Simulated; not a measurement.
# TaW2 in the C11b ordering: electron–phonon coupling and resistivity, part 2 of 5

Each step names its level of theory.

So far. Step 3 (Relaxation): The largest force is now 0.0014 eV/Å and the largest stress component 0.024 GPa. Step 4 (Relaxing tightly for phonons): The largest force is now 4.0e-4 eV/Å and the largest stress component 0.0012 GPa, small enough for phonons.

The structure was built from a prototype and need not be the compound's stable phase.

## 5. Lattice stability: q 2×2×2, k 6×6×6

Level of this step: DFT LDA, scalar-relativistic, plane waves, PAW.

Couplings are defined for a stable lattice alone, so phonons come first.

input.yaml reads:

```yaml
crystal:
  lattice:
    - [3.1626436694, 0.0, 0.0]
    - [0.0, 3.1626436694, 0.0]
    - [1.5813218347, 1.5813218347, 4.7659167573]
  atoms:
    - { symbol: Ta, position: [0.0, 0.0, 0.0] }
    - { symbol: W, position: [0.6698986812, 0.6698986812, 0.6602026377] }
    - { symbol: W, position: [0.3301013188, 0.3301013188, 0.3397973623] }
kpoints:
  mp_grid: { grid: [6, 6, 6] }
hamiltonian:
  xc: lda
scf:
  occupations: { method: methfessel_paxton, width: 0.2 }
output:
  eigenvalues: true
phonons:
  method: dfpt
  qmesh: [2, 2, 2]
  temperatures: { t_max: 1000, t_step: 50 }
  qpath:
    path:
      - [[0.0, 0.0, 0.0], [0.5, 0.5, 0.5], [0.5, 0.5, 0.75], [0.5, 0.0, 0.5], [0.0, 0.0, 0.0], [0.0, 0.0, 0.5], [0.44495503, 0.0, 0.72247752]]
      - [[0.55504497, 0.0, 0.27752248], [0.0, 0.0, 0.0]]
      - [[0.5, 0.5, 0.5], [0.55504497, 0.44495503, 0.5]]
      - [[0.44495503, 0.44495503, 0.94495503], [0.0, 0.0, 0.5]]
    npoints: 10
```

On the command line:

```
$ dft run input.yaml --threads 4 --pin off --max-ram 8192MiB --backend cpu --events-out ev --progress --plain --runs-dir out
```

Numbers of over 12 decimals in the logs are rounded to 6 here.

What it wrote:

```text
[...]
Crystal: 3 atoms, lattice volume = 47.670 Å³
Basis set: ecut = 420 eV, 963 PW (Γ), exchange–correlation on 72×72×72 points (8 copies of the dense FFT grid, shifted against one another)
Bands: 25, of which v1, the nominal top of the filled ones, is band 21 counted from 1 (20 counted from 0)
Symmetry: 16 space group operations
k-points: 30 of 216
[...]
SCF iter   1: F=—  HF=-29942.675577 eV  |F-HF|=—  |Δ(HF+E_count)|=         —  Δρ=8.73e-3  dr2=8.05e-2  ethr=1.77e-3  ⟨swp⟩=4.9  Hψ=3115  notcnv=0
[...]
SCF iter   8: F=-29942.662154 eV  HF=-29942.662154 eV  |F-HF|=1.82e-11  |Δ(HF+E_count)|=  1.82e-11  S|Δr|=    0.00e0  Δρ=5.37e-8  dr2=1.01e-12  ethr=1.00e-12  ⟨swp⟩=6.9  Hψ=3425  notcnv=0
SCF 1 converged in 8 iterations: F = -29942.662154 eV  dr2 = 1.01e-12
[...]
phonons: the bands overlap, so this run is a metal and interpolates without the dipole-dipole term. If the crystal is really an insulator or semiconductor, its LO-TO splitting is missing
NSCF: frozen V_eff on 30 k-points
[...]
DFPT response loops at q = (0, 0, 0) (fractional): preconditioner auto → Kerker (q_TF=auto, 2.661 Å⁻¹) (partly filled bands, converged f_vac=0.000); β = 1.00, the filter's whole step (`scf.mixing.beta` (0.50) is not read by the response loops under this deck's `scf.mixing.preconditioner`; to damp them name `kerker` or `kerker_dos`, under which they read `scf.mixing.beta`, and type it under 1.00, their step now; both keys bind the ground state too); Broyden in place of MSR1
[...]
SCF converged after 8 iterations
Stability not checked: this state was not tested for a lower state beside it, because cold or Methfessel-Paxton smearing, or corrected tetrahedra, fill the levels in a way that the test cannot read (fill_not_monotonic; see scf.lower_state_search)
Free energy (F): -29942.662154 eV
[...]
Internal energy: -29942.660714 eV  (E = F + TS)
E sigma→0 (E₀):  -29942.661794 eV
Entropy (-TS):   -0.001440 eV (-0.480 meV/atom)
Fermi energy:    21.524685 eV
[...]
--- Band table (eV; the first three rows and the last of 30) ---
  k-point 0: bands = [... 17 lower, 21.0962, 21.0962, 21.1314, 23.1575, 23.1575, 23.8162, 23.8162, 24.7211]
  k-point 1: bands = [... 17 lower, 21.0633, 21.0633, 21.2569, 22.3641, 22.3641, 24.2431, 24.4995, 24.8605]
  k-point 2: bands = [... 17 lower, 21.0119, 21.0119, 21.6005, 21.7004, 21.7004, 23.0703, 23.5324, 25.1306]
  k-point 29: bands = [... 17 lower, 19.2889, 19.7994, 21.7106, 22.7152, 24.6367, 24.8237, 25.2373, 25.3061]
--- Phonons (Γ-DFPT): 4 representative perturbations + reference (Σ response iterations 11) ---
  ASR residual: 1.778e-4 → 0.000e0 eV/Å²; symmetrization residual: 5.775e-6 eV/Å²
  ASR residual per site (eV/Å²): 4.15e-5 1.78e-4 1.78e-4
  Γ frequencies (cm⁻¹): 0.00 0.00 0.00 156.57 156.57 162.74 162.74 205.99 210.93
--- Phonons (arbitrary-q DFPT): 4 irreducible q on the 2×2×2 mesh ---
  q = [0.0000, 0.0000, 0.0000] (star 1, of the zone-centre solve; hermiticity 5.84e-7, symmetrization 1.40e-13): -0.00 -0.00 0.00 156.57 156.57 162.74 162.74 205.99 210.93
  q = [0.0000, 0.0000, -0.5000] (star 1, 4 solved perturbations in 152 linear systems a pass and spin channel, the states on 46 of 216 k-point pairs; hermiticity 1.83e-5, symmetrization 9.54e-6): 88.11 88.11 89.62 89.62 151.05 168.76 204.23 204.23 211.70
  q = [0.0000, -0.5000, 0.0000] (star 4, 6 solved perturbations on 68 of 216 k-point pairs; hermiticity 2.18e-6, symmetrization 1.01e-14): 134.69 137.99 140.92 147.49 147.94 162.58 203.26 207.49 220.22
[...]
sum rule: each row above includes the acoustic sum rule's correction from the zone centre's row sums; it moved no ω² by more than (0.51 cm⁻¹)²
  mesh force constants: q→R imaginary residual 1.39e-17; ASR residual 1.778e-4 → 0.000e0 eV/Å²; symmetrization residual 7.105e-15 eV/Å²
  interpolated dispersion: 94 rows × 9 modes
  density of states and harmonic sums: on the 20×20×14 q-mesh, interpolated from the force constants of a 2×2×2 supercell (no non-analytic term)
  largest difference from the sums on the solved wave vectors: F 7.43e-2 eV, S 1.07e-4 and C_V 3.23e-5 eV/K
  zero-point energy: 0.091153 eV/cell   skipped modes (ω ≤ 0): 3   left out of the sums: 5.95e-5 of the cell's modes: C_V's classical limit lies that fraction below 3 k_B per atom; for a crystal, a wire or a layer, F and S can be off by more, and a phonons.interpolated_qmesh denser along its periods is the remedy for the sampling
```

It took 26 s on 4 threads of Arm Neoverse V2, shared host; peak memory 0.55 GiB; 96 s of CPU time.

The column dr2 measures how far the density is from self-consistency, as an energy; F and HF (Harris–Foulkes) agree once it is small.

This step gave:

- zero point energy: 0.09115 eV/cell
- share of imaginary modes in the plain interpolation between solved wavevectors: 0
- highest frequency, solved or plainly interpolated: 220.2 cm⁻¹
- Debye temperature (second moment): 311 K

Solved on the 2×2×2 mesh alone; all other wavevectors are interpolated. The phonon branches at the labelled points (cm⁻¹):

| point | branch 1 | branch 2 | branch 3 | branch 4 | branch 5 | branch 6 | branch 7 | branch 8 | branch 9 |
| --- | --- | --- | --- | --- | --- | --- | --- | --- | --- |
| Γ | 0 | 0 | 0 | 157 | 157 | 163 | 163 | 206 | 211 |
| halfway | 103 | 110 | 150 | 154 | 154 | 188 | 190 | 203 | 205 |
| X | 148 | 162 | 162 | 166 | 178 | 180 | 200 | 202 | 207 |
| halfway | 148 | 156 | 162 | 174 | 175 | 182 | 194 | 205 | 207 |
| P | 151 | 151 | 164 | 173 | 183 | 185 | 185 | 207 | 207 |
| halfway | 144 | 145 | 156 | 160 | 163 | 174 | 202 | 203 | 210 |
| N | 135 | 138 | 141 | 148 | 148 | 163 | 203 | 208 | 220 |
| halfway | 69 | 79 | 131 | 153 | 154 | 171 | 177 | 209 | 212 |
| Γ | 0 | 0 | 0 | 157 | 157 | 163 | 163 | 206 | 211 |
| halfway | 48 | 48 | 91 | 124 | 124 | 191 | 191 | 196 | 211 |
| M | 88 | 88 | 90 | 90 | 151 | 169 | 204 | 204 | 212 |
| halfway | 113 | 114 | 116 | 118 | 169 | 180 | 187 | 196 | 213 |
| S | 140 | 141 | 142 | 149 | 150 | 154 | 205 | 211 | 213 |
| jump to S0 | 140 | 141 | 142 | 149 | 150 | 154 | 205 | 211 | 213 |
| halfway | 70 | 78 | 139 | 161 | 164 | 165 | 165 | 211 | 214 |
| Γ | 0 | 0 | 0 | 157 | 157 | 163 | 163 | 206 | 211 |
| jump to X | 148 | 162 | 162 | 166 | 178 | 180 | 200 | 202 | 207 |
| halfway | 148 | 162 | 162 | 166 | 177 | 179 | 200 | 202 | 207 |
| R | 150 | 161 | 162 | 166 | 175 | 177 | 201 | 202 | 207 |
| jump to G | 150 | 161 | 162 | 166 | 175 | 177 | 201 | 202 | 207 |
| halfway | 131 | 131 | 134 | 136 | 179 | 183 | 186 | 191 | 208 |
| M | 88 | 88 | 90 | 90 | 151 | 169 | 204 | 204 | 212 |

The phonon branches as a text plot (rows in cm⁻¹; labels by their first letter):

```
    216 |                ********    *****  *******
    206 |*******  ************ *******  ****  **   **************
    197 |      *****  ** *   *        **  ** ** *      ***** ***
    188 |     * **  **                **    **             ***
    179 |   **    *******      **    *     **    *     **  ****
    170 |  **  *   ********   ***** *   ***  *     **  ****  * **
    161 |****    ********* *****   *      ** ** **********    **
    151 |   ****** ******************   **    ***      ** *     *
    142 |       ***     *****        *        *            *
    133 |       *          ***  *            ***            *
    124 |    * *             *        **    *  **            *
    115 |                                  *    *  *          *
    106 |     *               *        *  **     *            *
     96 |   **                **          *      **            **
     87 |                      * *    * **        * *           *
     78 |    *                  *
     69 |  **                   *      *
     60 |   *                     *  *             * *
     50 |  *                     *    *             *
     41 |  *                     *                  *
     32 | *                       ** *               **
     23 | *                       * *                *
     14 |                          **                 *
      5 |*
         Γ         X P      N       Γ   M     S|S    Γ|R|G      M
```

Lowest modes at the softest wavevector of the mesh. Modes at q = (0.000, 0.000, 0.500), with each element's share of the kinetic energy:

| mode | frequency (cm⁻¹) | Ta % | W % |
| --- | --- | --- | --- |
| 1 | 88.1 | 0 | 100 |
| 2 | 88.1 | 0 | 100 |
| 3 | 89.6 | 66 | 34 |
| 4 | 89.6 | 66 | 34 |
| 5 | 151.1 | 0 | 100 |
| 6 | 168.8 | 79 | 21 |

Displacements in mode 1 (88.1 cm⁻¹), the largest set to 1, in the home cell (x, y, z of the real part, then of the imaginary part):
```
Ta1  0.00  0.00  0.00  0.00  0.00  0.00
W2  -0.01  1.00  0.00  0.13  0.00  0.00
W3  -0.01  1.00  0.00  0.13  0.00  0.00
```

Displacements in mode 6 (168.8 cm⁻¹), the largest set to 1, in the home cell:
```
Ta1  0.00  0.00  1.00
W2   0.00  0.00 -0.36
W3   0.00  0.00  0.36
```

Among the solved wavevectors the lowest mode, translations apart, is 88.1 cm⁻¹, so these are real on this k mesh.

## 6. Coupling and resistivity: q 2×2×2, k 6×6×6, scattering 8×8×8

A first run on coarse meshes.

Edit input.yaml of step 5 so:

```diff
@@ -28 +28,5 @@
     npoints: 10
+  electrical_resistivity:
+    mesh: [8, 8, 8]
+    temperatures: [20.0, 50.0, 77.0, 100.0, 150.0, 200.0, 300.0, 400.0, 600.0, 800.0]
+  electron_occupations: "off"
```

What it wrote:

```text
[...]
Crystal: 3 atoms, lattice volume = 47.670 Å³
Basis set: ecut = 420 eV, 963 PW (Γ), exchange–correlation on 72×72×72 points (8 copies of the dense FFT grid, shifted against one another)
Bands: 25, of which v1, the nominal top of the filled ones, is band 21 counted from 1 (20 counted from 0)
Symmetry: 16 space group operations
k-points: 30 of 216
[...]
SCF iter   1: F=—  HF=-29942.675577 eV  |F-HF|=—  |Δ(HF+E_count)|=         —  Δρ=8.73e-3  dr2=8.05e-2  ethr=1.77e-3  ⟨swp⟩=4.9  Hψ=3115  notcnv=0
[...]
SCF iter   8: F=-29942.662154 eV  HF=-29942.662154 eV  |F-HF|=1.82e-11  |Δ(HF+E_count)|=  1.82e-11  S|Δr|=    0.00e0  Δρ=5.37e-8  dr2=1.01e-12  ethr=1.00e-12  ⟨swp⟩=6.9  Hψ=3425  notcnv=0
SCF 1 converged in 8 iterations: F = -29942.662154 eV  dr2 = 1.01e-12
[...]
SCF iter   1: F=—  HF=-29942.675577 eV  |F-HF|=—  |Δ(HF+E_count)|=         —  Δρ=8.73e-3  dr2=8.05e-2  ethr=1.77e-3  ⟨swp⟩=4.9  Hψ=3115  notcnv=0
[...]
SCF iter   8: F=-29942.662154 eV  HF=-29942.662154 eV  |F-HF|=3.64e-12  |Δ(HF+E_count)|=  1.82e-11  S|Δr|=    0.00e0  Δρ=5.38e-8  dr2=1.03e-12  ethr=1.00e-12  ⟨swp⟩=3.0  Hψ=1728  notcnv=0
SCF 2 converged in 8 iterations: F = -29942.662154 eV  dr2 = 1.03e-12
[...]
SCF converged after 8 iterations
[...]
Free energy (F): -29942.662154 eV
[...]
Internal energy: -29942.660714 eV  (E = F + TS)
E sigma→0 (E₀):  -29942.661794 eV
Entropy (-TS):   -0.001440 eV (-0.480 meV/atom)
Fermi energy:    21.524685 eV
[...]
--- Band table (eV; the first three rows and the last of 30) ---
  k-point 0: bands = [... 17 lower, 21.0962, 21.0962, 21.1314, 23.1575, 23.1575, 23.8162, 23.8162, 24.7211]
  k-point 1: bands = [... 17 lower, 21.0633, 21.0633, 21.2569, 22.3641, 22.3641, 24.2431, 24.4995, 24.8605]
  k-point 2: bands = [... 17 lower, 21.0119, 21.0119, 21.6005, 21.7004, 21.7004, 23.0703, 23.5324, 25.1306]
  k-point 29: bands = [... 17 lower, 19.2889, 19.7994, 21.7106, 22.7152, 24.6367, 24.8237, 25.2373, 25.3061]
[...]
ASR residual: 1.822e-5 → 0.000e0 eV/Å²; symmetrization residual: 1.220e-7 eV/Å²
  ASR residual per site (eV/Å²): 1.82e-5 7.11e-6 7.11e-6
  Γ frequencies (cm⁻¹): 0.00 0.00 0.00 156.57 156.57 162.74 162.74 205.99 210.93
--- Phonons (arbitrary-q DFPT): 4 irreducible q on the 2×2×2 mesh ---
[...]
interpolated dispersion: 94 rows × 9 modes
[...]
--- Electrical resistivity: potentials and phonons of a 2×2×2 supercell ---
  scattering by harmonic phonons alone, with no dipole-dipole term; scattering by other electrons, impurities, surfaces and spin disorder is left out, and so is spin–orbit coupling
  the resistivity is that of a variational response, whose dependence on the energy is improved iteratively
  at the Fermi level of each mesh (of a tensor a third of its trace):
           mesh   spin    states/(eV spin)  plasma energy (eV)         λ      λ_tr    ħω_log (meV)
          8×8×8                     0.5819              7.1488    0.1779    0.1756          18.745
          4×4×4                     0.5734              5.5820    0.1830    0.1820          19.256
  resistivity on the deck's mesh, µΩ·cm:
     T (K)       trace/3  mesh converged            xx            yy            zz    lowest order   relaxation time
     20.00     1.8089e-3              no     1.6692e-3     1.6692e-3     2.0881e-3       4.0076e-3         2.7466e-3
     50.00     1.2344e-1              no     1.1790e-1     1.1790e-1     1.3451e-1       1.7252e-1         1.3487e-1
     77.00     4.5544e-1              no     4.3235e-1     4.3235e-1     5.0161e-1       5.4422e-1         4.9180e-1
    100.00     8.1340e-1              no     7.7001e-1     7.7001e-1     9.0016e-1       9.1403e-1         8.7572e-1
    150.00      1.6077e0              no      1.5182e0      1.5182e0      1.7867e0        1.7235e0          1.7231e0
    200.00      2.3617e0              no      2.2286e0      2.2286e0      2.6280e0        2.5025e0          2.5257e0
    300.00      3.7897e0              no      3.5760e0      3.5760e0      4.2170e0        3.9991e0          4.0456e0
    400.00      5.1743e0              no      4.8852e0      4.8852e0      5.7525e0        5.4618e0          5.5195e0
    600.00      7.9207e0              no      7.4871e0      7.4871e0      8.7877e0        8.3756e0          8.4416e0
    800.00      1.0691e1              no      1.0116e1      1.0116e1      1.1842e1        1.1327e1          1.1387e1
  mean free path at 20 K (of a tensor a third of its trace): 83679 nm by what each carries, 51019 by the Fermi surface alone
  Hall coefficient in a weak field at 20 K (a third of the trace): 5.127e-11 m³/C (how far it moves between the two finest meshes is not known); by each state's relaxation time: -4.087e-11 m³/C; by a constant relaxation time: 1.648e-10 m³/C
[...]
the resistivity times a path that all electrons share, by the Fermi surface of the deck's mesh alone (a third of the trace): 9.175e-16 Ω·m²
  not converged in the mesh (λ; λ_tr; the resistivity at 20 K by 55.34 %; the resistivity at 50 K by 55.33 %; the resistivity at 77 K by 74.35 %; the resistivity at 100 K by 81.19 %; the resistivity at 150 K by 86.90 %; the resistivity at 200 K by 88.88 %; the resistivity at 300 K by 90.80 %; the resistivity at 400 K by 92.62 %; the resistivity at 600 K by 96.12 %; the resistivity at 800 K by 99.32 %): between neighb [...]
  vibrations of 8 cells: unjudged by the run; compare a larger repeat
  the changes of the potential over all sites missed a rigid shift's by 0.00 % (the site terms' by 0.01 %)
  between the force constants' wavevectors the phonons are obtained by Fourier interpolation alone: phonons.electron_occupations is off
```

Run time: 56 s. Hardware: 4 threads; peak memory 0.82 GiB; 3.5 min of CPU time.

This step gave:

```yaml
resistivity_at_300_k: 3.79 μΩ cm, mean of the axes
coupling_constant_lambda: 0.1779
density_of_states_at_the_fermi_level: 0.5819 states/eV a spin and cell
log_mean_phonon_energy_omega_log: 18.74 meV
transport_coupling_constant_lambda_tr: 0.1747, 0.1747, 0.1772 (xx, yy, zz)
drude_plasma_energy: 7.34, 7.34, 6.749 eV (xx, yy, zz)
resistivity_times_mean_free_path: 8.838, 8.838, 9.849 × 10⁻¹⁶ Ω m² (xx, yy, zz)
second_moment_phonon_energy_omega: 20.06 meV, from the broadened α²F curve
```

The Eliashberg function α²F has structure finer than the step of the table below, so its rows give means over 0.5 meV, whole bins alone (the curve runs from 0.107 to 27.2 meV). Peaks (meV: height): α²F 19.09: 0.291, 25.70: 0.332; α²F tr 19.09: 0.292, 21.22: 0.181, 25.70: 0.379.

Eliashberg function α²F against phonon energy; means over each step:

| phonon energy (meV) | α²F | α²F tr |
| --- | --- | --- |
| 2.0 | 2.3e-5 | 0 |
| 2.5 | 1.1e-4 | 8.4e-6 |
| 3.0 | 2.0e-4 | 8.7e-5 |
| 3.5 | 3.9e-4 | 1.7e-4 |
| 4.0 | 7.6e-4 | 2.9e-4 |
| 4.5 | 0.00122 | 4.6e-4 |
| 5.0 | 0.00168 | 6.9e-4 |
| 5.5 | 0.00216 | 0.00102 |
| 6.0 | 0.00262 | 0.00142 |
| 6.5 | 0.00317 | 0.00199 |
| 7.0 | 0.00381 | 0.00276 |
| 7.5 | 0.00460 | 0.00367 |
| 8.0 | 0.00560 | 0.00491 |
| 8.5 | 0.00676 | 0.00647 |
| 9.0 | 0.00804 | 0.00823 |
| 9.5 | 0.00943 | 0.0101 |
| 10.0 | 0.0109 | 0.0120 |
| 10.5 | 0.0123 | 0.0135 |
| 11.0 | 0.0144 | 0.0153 |
| 11.5 | 0.0161 | 0.0168 |
| 12.0 | 0.0178 | 0.0182 |
| 12.5 | 0.0201 | 0.0199 |
| 13.0 | 0.0229 | 0.0222 |
| 13.5 | 0.0270 | 0.0258 |
| 14.0 | 0.0309 | 0.0290 |
| 14.5 | 0.0355 | 0.0328 |
| 15.0 | 0.0409 | 0.0373 |
| 15.5 | 0.0522 | 0.0467 |
| 16.0 | 0.0672 | 0.0593 |
| 16.5 | 0.0868 | 0.0758 |
| 17.0 | 0.0986 | 0.0872 |
| 17.5 | 0.109 | 0.100 |
| 18.0 | 0.149 | 0.132 |
| 18.5 | 0.201 | 0.179 |
| 19.0 | 0.257 | 0.252 |
| 19.5 | 0.228 | 0.229 |
| 20.0 | 0.170 | 0.169 |
| 20.5 | 0.136 | 0.123 |
| 21.0 | 0.153 | 0.150 |
| 21.5 | 0.145 | 0.160 |
| 22.0 | 0.109 | 0.121 |
| 22.5 | 0.0904 | 0.0912 |
| 23.0 | 0.0601 | 0.0609 |
| 23.5 | 0.0723 | 0.0796 |
| 24.0 | 0.0675 | 0.0725 |
| 24.5 | 0.0905 | 0.0919 |
| 25.0 | 0.142 | 0.162 |
| 25.5 | 0.272 | 0.317 |
| 26.0 | 0.267 | 0.290 |
| 26.5 | 0.108 | 0.109 |

By its own test the run is not converged in the mesh. λ = 0.178 and 3.79 μΩ cm at 300 K. The run's own test puts 91 % between its two finest meshes on the component of the resistivity at 300 K that moves most, so it is not converged.

(Continued in part 3 of 5.)

[Logs are printed without paths, hosts, clocks, repeated set-up lines and the standing remarks that a program may print on its own settings, such as how far it seeks lower states.]

[Hosts, paths, dates, database ids (printed as entryN), source tags and the programs' standing remarks are cut or masked in the printed files.]
